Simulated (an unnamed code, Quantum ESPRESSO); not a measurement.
# 2H-CrOS, 1 layer in a field-effect set-up, part 2 of 8

Wanted: induced charge and band edges of 2H-CrOS, 1 layer beside a charged plate.

Quantum ESPRESSO 7.5; plane-wave DFT, PBE, GBRV ultrasoft pseudopotentials; geometry by the unnamed code with PAW datasets.

So far: The starting structure; Geometry from the unnamed code.

## (3) SCF with pw.x: neutral sheet, no gate

The neutral sheet is the reference for densities and bands.

Level of this step: plane-wave DFT, PBE, GBRV ultrasoft pseudopotentials (Quantum ESPRESSO 7.5).

The input, g0.in:

```
&control
  prefix = 'g0'
  outdir = './out'
  pseudo_dir = './pseudo'
  calculation = 'scf'
  tprnfor = .true.
  tefield = .true.
  dipfield = .true.
/
&system
  ibrav = 0
  nat = 3
  ntyp = 3
  ecutwfc = 40
  ecutrho = 200
  occupations = 'smearing'
  smearing = 'fd'
  degauss = 0.004
  edir = 3
  emaxpos = 0.223199
  eopreg = 0.01
  eamp = 0.0
  nbnd = 19
/
&electrons
  conv_thr = 1e-07
  mixing_beta = 0.4
  electron_maxstep = 120
  mixing_mode = 'local-TF'
/
ATOMIC_SPECIES
  S   32.0600  s_pbe_v1.4.uspp.F.UPF
  Cr  51.9961  cr_pbe_v1.5.uspp.F.UPF
  O   15.9990  o_pbe_v1.2.uspp.F.UPF
CELL_PARAMETERS angstrom
  2.83204449567924 0.00000000000000 0.00000000000000
  -1.41602224783962 2.45262247790611 -0.00000000000000
  0.00000000000000 -0.00000000000000 24.65994556550000
ATOMIC_POSITIONS crystal
  S   0.333333333333 0.666666666667 0.447718250283
  Cr  -0.000000000000 -0.000000000000 0.510872760748
  O   0.333333333333 0.666666666667 0.554049452669
K_POINTS automatic
  12 12 1 0 0 0
```

Started as:

```
> OMP_NUM_THREADS=1 mpirun -n 4 pw.x -nk 4 -in g0.in > g0.out
```

What it wrote:

```text
Program PWSCF v.7.5 starts
[citation notice left out]

     Parallel version (MPI & OpenMP), running on       4 processor cores
     Number of MPI processes:                 4
     Threads/MPI process:                     1

     MPI processes distributed on     1 nodes
[...]
Current dimensions of program PWSCF are:
     Max number of different atomic species (ntypx) = 10
     Max number of k-points (npk) =  40000
     Max angular momentum in pseudopotentials (lmaxx) =  4
     Presently no symmetry can be used with electric field

     K-points division:     npool     =       4
     Subspace diagonalization in iterative solution of the eigenvalue problem:
     a serial algorithm will be used

     G-vector sticks info
     --------------------
     sticks:   dense  smooth     PW     G-vecs:    dense   smooth      PW
     Sum         385     313    109                54941    39571    8235

     Using Slab Decomposition

     bravais-lattice index     =            0
     lattice parameter (alat)  =       5.3518  a.u.
     unit-cell volume          =    1155.8979 (a.u.)^3
     number of atoms/cell      =            3
     number of atomic types    =            3
     number of electrons       =        26.00
     number of Kohn-Sham states=           19
     kinetic-energy cutoff     =      40.0000  Ry
     charge density cutoff     =     200.0000  Ry
     scf convergence threshold =      1.0E-07
     mixing beta               =       0.4000
     number of iterations used =            8  local-TF  mixing
     Exchange-correlation= SLA  PW   PBE  PBE
                           (   1   4   3   4   0   0   0)

     celldm(1)=   5.351788  celldm(2)=   0.000000  celldm(3)=   0.000000
     celldm(4)=   0.000000  celldm(5)=   0.000000  celldm(6)=   0.000000

     crystal axes: (cart. coord. in units of alat)
               a(1) = (   1.000000   0.000000   0.000000 )
               a(2) = (  -0.500000   0.866025  -0.000000 )
               a(3) = (   0.000000  -0.000000   8.707471 )

     reciprocal axes: (cart. coord. in units 2 pi/alat)
               b(1) = (  1.000000  0.577350  0.000000 )
               b(2) = ( -0.000000  1.154701  0.000000 )
               b(3) = ( -0.000000  0.000000  0.114844 )

     PseudoPot. # 1 for S  read from file:
     ./pseudo/s_pbe_v1.4.uspp.F.UPF
     Pseudo is Ultrasoft + core correction, Zval =  6.0
     Generated by new atomic code, or converted to UPF format
     Using radial grid of  907 points,  6 beta functions with:
                l(1) =   0
                l(2) =   0
                l(3) =   1
                l(4) =   1
                l(5) =   2
                l(6) =   2
     Q(r) pseudized with  8 coefficients,  rinner =    1.300   1.300   1.300
                                                       1.300   1.300

     PseudoPot. # 2 for Cr read from file:
     ./pseudo/cr_pbe_v1.5.uspp.F.UPF
     Pseudo is Ultrasoft + core correction, Zval = 14.0
     Generated by new atomic code, or converted to UPF format
     Using radial grid of  857 points,  6 beta functions with:
                l(1) =   0
                l(2) =   0
                l(3) =   1
                l(4) =   1
                l(5) =   2
                l(6) =   2
     Q(r) pseudized with  8 coefficients,  rinner =    0.950   0.950   0.950
                                                       0.950   0.950

     PseudoPot. # 3 for O  read from file:
     ./pseudo/o_pbe_v1.2.uspp.F.UPF
     Pseudo is Ultrasoft + core correction, Zval =  6.0
     Generated by new atomic code, or converted to UPF format
     Using radial grid of  737 points,  5 beta functions with:
                l(1) =   0
                l(2) =   0
                l(3) =   1
                l(4) =   1
                l(5) =   2
     Q(r) pseudized with  8 coefficients,  rinner =    0.900   0.900   0.900
                                                       0.900   0.900

     atomic species   valence    mass     pseudopotential
     S                 6.00    32.06000     S ( 1.00)
     Cr               14.00    51.99610     Cr( 1.00)
     O                 6.00    15.99900     O ( 1.00)

     No symmetry found

   Cartesian axes

     site n.     atom                  positions (alat units)
         1        S      tau(   1) = (  -0.0000000   0.5773503   3.8984937  )
         2        Cr     tau(   2) = (   0.0000000  -0.0000000   4.4484098  )
         3        O      tau(   3) = (  -0.0000000   0.5773503   4.8243696  )

     number of k points=    74  Fermi-Dirac smearing, width (Ry)=  0.0040
                       cart. coord. in units 2pi/alat
        k(    1) = (   0.0000000   0.0000000   0.0000000), wk =   0.0138889
        k(    2) = (   0.0000000   0.0962250   0.0000000), wk =   0.0277778
        k(    3) = (   0.0000000   0.1924501   0.0000000), wk =   0.0277778
        k(    4) = (   0.0000000   0.2886751   0.0000000), wk =   0.0277778
        k(    5) = (   0.0000000   0.3849002   0.0000000), wk =   0.0277778
        k(    6) = (   0.0000000   0.4811252   0.0000000), wk =   0.0277778
        k(    7) = (   0.0000000  -0.5773503   0.0000000), wk =   0.0138889
        k(    8) = (   0.0833333   0.0481125   0.0000000), wk =   0.0277778
        k(    9) = (   0.0833333   0.1443376   0.0000000), wk =   0.0277778
        k(   10) = (   0.0833333   0.2405626   0.0000000), wk =   0.0277778
[...]
k(   74) = (  -0.5000000  -0.8660254   0.0000000), wk =   0.0138889

     Dense  grid:    54941 G-vectors     FFT dimensions: (  25,  25, 216)

     Smooth grid:    39571 G-vectors     FFT dimensions: (  24,  24, 192)

     Check: negative core charge=   -0.000002

     Initial potential from superposition of free atoms

     starting charge      24.9999, renormalised to      26.0000

     negative rho (up, down):  1.865E-03 0.000E+00

     Adding external electric field

     Computed dipole along edir(3) :
        Dipole                0.2233 Ry au,          0.5677 Debye
        Dipole field          0.0024 Ry au,

        Potential amp.       -0.2240 Ry
        Total length         46.1345 bohr

     Starting wfcs are   18 randomized atomic wfcs +    1 random wfcs

     Self-consistent Calculation

     iteration #  1     ecut=    40.00 Ry     beta= 0.40
     Davidson diagonalization with overlap
[...]
total energy              =    -231.98559240 Ry
     estimated scf accuracy    <       0.00231122 Ry

     iteration # 10     ecut=    40.00 Ry     beta= 0.40
[...]
negative rho (up, down):  2.779E-03 0.000E+00

[...]
Dipole               -0.2800 Ry au,         -0.7117 Debye
[...]
total energy              =    -231.98532687 Ry
     estimated scf accuracy    <       0.00092363 Ry

     iteration # 11     ecut=    40.00 Ry     beta= 0.40
[...]
negative rho (up, down):  2.127E-03 0.000E+00

[...]
Dipole               -0.2751 Ry au,         -0.6993 Debye
[...]
total energy              =    -231.98528619 Ry
     estimated scf accuracy    <       0.00070198 Ry

     iteration # 12     ecut=    40.00 Ry     beta= 0.40
[...]
negative rho (up, down):  3.707E-03 0.000E+00

[...]
Dipole               -0.1994 Ry au,         -0.5069 Debye
[...]
total energy              =    -231.98515070 Ry
     estimated scf accuracy    <       0.00031392 Ry

     iteration # 13     ecut=    40.00 Ry     beta= 0.40
[...]
negative rho (up, down):  3.646E-03 0.000E+00

[...]
Dipole               -0.1892 Ry au,         -0.4808 Debye
[...]
total energy              =    -231.98516577 Ry
     estimated scf accuracy    <       0.00008351 Ry

     iteration # 14     ecut=    40.00 Ry     beta= 0.40
[...]
negative rho (up, down):  3.591E-03 0.000E+00

[...]
Dipole               -0.1810 Ry au,         -0.4601 Debye
[...]
total energy              =    -231.98516883 Ry
     estimated scf accuracy    <       0.00004251 Ry

     iteration # 15     ecut=    40.00 Ry     beta= 0.40
[...]
negative rho (up, down):  3.203E-03 0.000E+00

[...]
Dipole               -0.1795 Ry au,         -0.4562 Debye
[...]
total energy              =    -231.98517105 Ry
     estimated scf accuracy    <       0.00002226 Ry

     iteration # 16     ecut=    40.00 Ry     beta= 0.40
[...]
negative rho (up, down):  2.970E-03 0.000E+00

[...]
Dipole               -0.1755 Ry au,         -0.4461 Debye
[...]
total energy              =    -231.98517431 Ry
     estimated scf accuracy    <       0.00001358 Ry

     iteration # 17     ecut=    40.00 Ry     beta= 0.40
[...]
negative rho (up, down):  2.887E-03 0.000E+00

[...]
Dipole               -0.1756 Ry au,         -0.4462 Debye
[...]
total energy              =    -231.98517445 Ry
     estimated scf accuracy    <       0.00000206 Ry

     iteration # 18     ecut=    40.00 Ry     beta= 0.40
[...]
negative rho (up, down):  2.923E-03 0.000E+00

[...]
Dipole               -0.1761 Ry au,         -0.4477 Debye
[...]
total energy              =    -231.98517433 Ry
     estimated scf accuracy    <       0.00000130 Ry

     iteration # 19     ecut=    40.00 Ry     beta= 0.40
[...]
negative rho (up, down):  2.915E-03 0.000E+00

[...]
Dipole               -0.1763 Ry au,         -0.4481 Debye
[...]
total energy              =    -231.98517435 Ry
     estimated scf accuracy    <       0.00000044 Ry

     iteration # 20     ecut=    40.00 Ry     beta= 0.40
[...]
negative rho (up, down):  2.931E-03 0.000E+00

[...]
Dipole               -0.1762 Ry au,         -0.4479 Debye
[...]
End of self-consistent calculation

          k = 0.0000 0.0000 0.0000 (  5001 PWs)   bands (ev):

   -75.3959 -46.7712 -46.5926 -46.5926 -21.8807 -18.6013  -9.5534  -7.0624
    -7.0624  -6.1703  -4.5349  -4.5349  -2.7070  -1.2056  -1.2056  -0.0871
    -0.0871   1.3441   3.2134

          k = 0.0000 0.0962 0.0000 (  5003 PWs)   bands (ev):

   -75.3934 -46.7675 -46.6121 -46.5969 -21.8243 -18.4877  -9.4464  -7.2676
    -7.0229  -6.0646  -4.7477  -4.6337  -2.8070  -1.2592  -1.1667  -0.5305
    -0.1749   1.5178   3.4328

          k = 0.0000 0.1925 0.0000 (  4975 PWs)   bands (ev):

   -75.3866 -46.7575 -46.6652 -46.6088 -21.6724 -18.1491  -9.1619  -7.6833
    -6.9396  -6.0191  -5.3197  -4.8337  -3.1446  -1.4840  -1.2059  -1.0666
    -0.2668   2.0161   4.0026

          k = 0.0000 0.2887 0.0000 (  4945 PWs)   bands (ev):

   -75.3772 -46.7464 -46.7346 -46.6251 -21.4705 -17.5999  -8.8781  -8.0804
    -6.9015  -6.8003  -5.5102  -4.9535  -3.6146  -1.8548  -1.4601  -0.9895
    -0.1862   2.8163   4.8228

          k = 0.0000 0.3849 0.0000 (  4923 PWs)   bands (ev):

   -75.3678 -46.8094 -46.7292 -46.6413 -21.2752 -16.8964  -9.1845  -8.3300
    -7.5446  -6.9587  -5.5039  -4.9129  -3.9049  -1.9624  -1.7470  -0.7965
    -0.0687   3.7824   4.8458

          k = 0.0000 0.4811 0.0000 (  4910 PWs)   bands (ev):

   -75.3609 -46.8611 -46.7192 -46.6531 -21.1364 -16.2032 -10.0760  -8.5689
    -7.5662  -7.0490  -5.5198  -4.8035  -3.8812  -1.9948  -1.9362  -0.5932
    -0.0005   3.4592   4.5259

[...]
the Fermi energy is    -2.6251 ev

!    total energy              =    -231.98517437 Ry
     estimated scf accuracy    <       0.00000009 Ry
     smearing contrib. (-TS)   =      -0.00017072 Ry
     internal energy E=F+TS    =    -231.98500365 Ry

     The total energy is F=E-TS. E is the sum of the following terms:
     one-electron contribution =   -2050.49271093 Ry
     hartree contribution      =    1024.67529914 Ry
     xc contribution           =     -38.12636019 Ry
     ewald contribution        =     831.95843077 Ry
     electric field correction =       0.00033755 Ry

     convergence has been achieved in  20 iterations

     negative rho (up, down):  2.931E-03 0.000E+00

     Forces acting on atoms (cartesian axes, Ry/au):

     atom    1 type  1   force =     0.00000007   -0.00000002   -0.00062083
     atom    2 type  2   force =    -0.00000002    0.00000005   -0.00091446
     atom    3 type  3   force =    -0.00000004   -0.00000003    0.00153530

     Total force =     0.001892     Total SCF correction =     0.000426
     SCF correction compared to forces is large: reduce conv_thr to get better values

[...]
=------------------------------------------------------------------------------=
   JOB DONE.
=------------------------------------------------------------------------------=
[key lines of the parts left out:]
Dipole field         -0.0019 Ry au,
```

Read from the output:

- free energy: -3156.3191 eV
- energy at zero smearing: -3156.3179 eV
- Fermi energy: -2.625 eV
- dipole along the normal: -0.09325 e·Å
- valence top, on the run's zero: -2.707 eV
- conduction bottom, on the run's zero: -2.509 eV
- gap by band count: 0.1977 eV

The run needed 20 iterations to bring the estimated error under 1e-07 Ry.

## (4) Valence density

plot_num = 0 writes the valence density.

The input, g0.rho.in:

```
&inputpp
  prefix = 'g0'
  outdir = './out'
  filplot = 'g0.rho.dat'
  plot_num = 0
/
```

Started as:

```
> OMP_NUM_THREADS=1 mpirun -n 4 pp.x -in g0.rho.in > g0.rho.out
```

What it wrote:

```text
[banner, memory and clock lines left out]
Program POST-PROC v.7.5 starts

          URL

     ./out/g0.save/

     IMPORTANT: XC functional enforced from input :
     Exchange-correlation= PBE
                           (   1   4   3   4   0   0   0)
     Any further DFT definition will be discarded
     Please, verify this is what you really want

     Check: negative core charge=   -0.000002

     negative rho (up, down):  2.931E-03 0.000E+00

     Adding external electric field

     Computed dipole along edir(3) :
        Dipole               -0.1762 Ry au,         -0.4479 Debye
        Dipole field         -0.0019 Ry au,

        Potential amp.        0.1768 Ry
        Total length         46.1345 bohr

     Calling punch_plot, plot_num =   0
     Writing data to file  g0.rho.dat
     Message from routine chdens:
     namelist plot not found or invalid, exiting
```

Read from the output:

| Quantity | Value |
| --- | --- |
| electrons by integration | 26.00 e |

Mean over planes. Valence density, planar mean against z:

| z (Å) | valence density, planar mean (e/Å³) |
| --- | --- |
| 7.5 | 5.2e-5 |
| 8.0 | 2.4e-4 |
| 8.5 | 0.00116 |
| 9.0 | 0.00558 |
| 9.5 | 0.0280 |
| 10.0 | 0.133 |
| 10.5 | 0.413 |
| 11.0 | 0.532 |
| 11.5 | 0.577 |
| 12.0 | 0.657 |
| 12.5 | 2.02 |
| 13.0 | 1.28 |
| 13.5 | 1.00 |
| 14.0 | 0.659 |
| 14.5 | 0.105 |
| 15.0 | 0.0148 |
| 15.5 | 0.00221 |
| 16.0 | 3.5e-4 |
| 16.5 | 6.3e-5 |

Valence density in the ca plane at fractional y = 0.667, with atoms of S and O within 0.2 Å of it. It is the smooth field of the valence electrons, not physical close to the nuclei.

Ten steps, logarithmic in the rise over the least value, from '0' (0.0 e/Å³) to '9' (6.0 e/Å³), each cell a mean:
```
00000000000001233444554321000000000000000000
00000000000001233444554321100000000000000000
00000000000001345554444543100000000000000000
00000000000012466665446786310000000000000000
00000000000013565565447998420000000000000000
00000000000013565565447998420000000000000000
00000000000012466665446786310000000000000000
00000000000001345554444553200000000000000000
```
Columns run along c (16.0 Å, from fractional 0.21 to 0.86 of the cell), rows up along a (2.8 Å). Atoms in or near the plane, at fractional coordinates: S at (0.45, 0.33), O at (0.55, 0.33).

## (5) Electrostatic potential

The neutral sheet's potential is written as the reference.

The input, g0.pot.in:

```
&inputpp
  prefix = 'g0'
  outdir = './out'
  filplot = 'g0.pot.dat'
  plot_num = 11
/
```

Started as:

```
> OMP_NUM_THREADS=1 mpirun -n 4 pp.x -in g0.pot.in > g0.pot.out
```

(Continued in part 3 of 8.)

[Logs are printed without paths, hosts, clocks, repeated set-up lines and the standing remarks that a program may print on its own settings, such as how far it seeks lower states.]

[Hosts, paths, dates, database ids (printed as entryN), source tags and the programs' standing remarks are cut or masked in the printed files.]

[Maps of the electrostatic potential energy from the unnamed code leave out the sawtooth potential of an applied field or a dipole correction, so their vacuum need not be flat; planar profiles and work functions include it.]
